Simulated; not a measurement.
Entries from a set of simulations; values are calculated unless marked as measured.

**Simulated STM of Ag(110)-(1x2)-As, longbridge site**

The cell holds 11 atoms: 10 Ag and 1 As. Cell: a = 8.180 Å, b = 2.892 Å, c = 24.535 Å, α = 90.0°, β = 90.0°, γ = 90.0°. Vacuum lies along c.

```xyz
11
Lattice="8.1800 0.0000 0.0000 0.0000 2.8921 0.0000 0.0000 0.0000 24.5352" Properties=species:S:1:pos:R:3
Ag    0.0000    0.0000    8.5000
Ag    4.0900    0.0000    8.5000
Ag    2.0450    1.4460    9.9460
Ag    6.1350    1.4460    9.9460
Ag    0.0646    0.0000   11.4566
Ag    4.0254    0.0000   11.4566
Ag    2.0450    1.4460   13.1008
Ag    6.1350    1.4460   12.8237
Ag   -0.2341    0.0000   14.4373
Ag    4.3241    0.0000   14.4373
As    2.0450    0.0000   15.6650
```

- method: plane-wave DFT, PBE, built-in PAW; Tersoff-Hamann images (and 1 further level or step)
- program: unnamed code
- settings of one run: cutoff 420 eV, 8×20×1 k-mesh, Fermi-Dirac occupations, smearing width 0.05 eV, surface Ag(110)-(1x2)-As, longbridge site, biases (-0.2, -0.7, -1.5, 0.2, 0.7, 1.5) V, heights (2.5, 4) Å
- cost: 4 runs, 7.8 min in all on 4 threads of Arm Neoverse V2, shared host (the runs of this entry)
- notes: The program’s warnings: xc potential rough in thin density. The in-plane cell was held at the value typed in, not relaxed. Spin-orbit coupling is left out, which matters for the bands of elements this heavy.
- work function: 4.67 eV
- filled states, sample bias -0.2 V, setpoint the mean density at 2.5 Å: corrugation 1.4 Å, highest over As
- filled states, sample bias -0.2 V, setpoint the mean density at 4 Å: corrugation 1.1 Å, highest over As
- filled states, sample bias -0.7 V, setpoint the mean density at 4 Å: corrugation 1.3 Å, highest over As
- filled states, sample bias -1.5 V, setpoint the mean density at 4 Å: corrugation 1.2 Å, highest over As
- empty states, sample bias +0.2 V, setpoint the mean density at 4 Å: corrugation 1.5 Å, highest over As
- empty states, sample bias +0.7 V, setpoint the mean density at 4 Å: corrugation 1.2 Å, highest over As
- empty states, sample bias +1.5 V, setpoint the mean density at 2.5 Å: corrugation 1.2 Å, highest over As
- empty states, sample bias +1.5 V, setpoint the mean density at 4 Å: corrugation 0.89 Å, highest over As

The bright spots lie over As in the filled states and over As in the empty states, with corrugations from 0.89 to 1.5 Å. Between 3 and 5 Å the density falls as exp(−2κz) with κ from 1.11 to 1.30 Å⁻¹, so the current drops by a factor of 9.2 to 13 per ångström.

[Logs are printed without paths, hosts, clocks, repeated set-up lines and the standing remarks that a program may print on its own settings, such as how far it seeks lower states.]

[Hosts, paths, dates, database ids (printed as entryN), source tags and the programs' standing remarks are cut or masked in the printed files.]
